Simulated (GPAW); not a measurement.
# Calculated records

```
! title: Settings that the conductance of a Zr chain with one bond drawn out by 1.4 Å needs
! method: GPAW LCAO, PAW setups; Landauer transmission from Green's functions with principal layers (ASE), zero bias (and 1 further level or step)
! program: GPAW 26.7.0
! settings of one run: DZP basis, PBE, grid spacing 0.2 Å, smearing width 0.1 eV, energies (-2, 2, 0.05) eV, broadening 0.0001 eV, 1×1×3 SCF mesh, 11 k-points along the leads, period 10.4 Å, temperature 77 K, bias (0.1, 0.2, 0.5, 1, 1.5, 2) V, stretch 1.4 Å
! cost: 17 runs, 56 min in all on 2 threads of Intel Xeon Platinum 8559C (Emerald Rapids), shared host (the runs of this entry)
! notes: The geometry was built from estimated bond lengths and not relaxed, so the numbers describe this model structure. The run had no spin polarisation, so a magnetic state, which chains and small molecules with open shells often have, wasn’t tested. The currents use the zero-bias T(E) throughout, which holds only while the bias is small against the distance to the nearest feature.
! conductance at the base settings: 1.28 G₀
! range over the periods in a principal layer (2 to 5): 0.459 to 1.28 G₀
! range over the smearing (0.01 to 0.4 eV): 1.23 to 1.50 G₀
! range over the grid spacing (0.14 to 0.3 Å): 1.28 to 1.28 G₀
! range over the lead periods between scatterer and principal layer (0 to 6): 1.26 to 1.30 G₀
CELL_PARAMETERS angstrom
9.00000 0.00000 0.00000
0.00000 9.00000 0.00000
0.00000 0.00000 32.60000
ATOMIC_POSITIONS crystal
Zr 0.50000 0.50000 0.03988
Zr 0.50000 0.50000 0.11963
Zr 0.50000 0.50000 0.19939
Zr 0.50000 0.50000 0.27914
Zr 0.50000 0.50000 0.35890
Zr 0.50000 0.50000 0.43865
Zr 0.50000 0.50000 0.56135
Zr 0.50000 0.50000 0.64110
Zr 0.50000 0.50000 0.72086
Zr 0.50000 0.50000 0.80061
Zr 0.50000 0.50000 0.88037
Zr 0.50000 0.50000 0.96012
```

[Logs are printed without paths, hosts, clocks, repeated set-up lines and the standing remarks that a program may print on its own settings, such as how far it seeks lower states.]

[Hosts, paths, dates, database ids (printed as entryN), source tags and the programs' standing remarks are cut or masked in the printed files.]
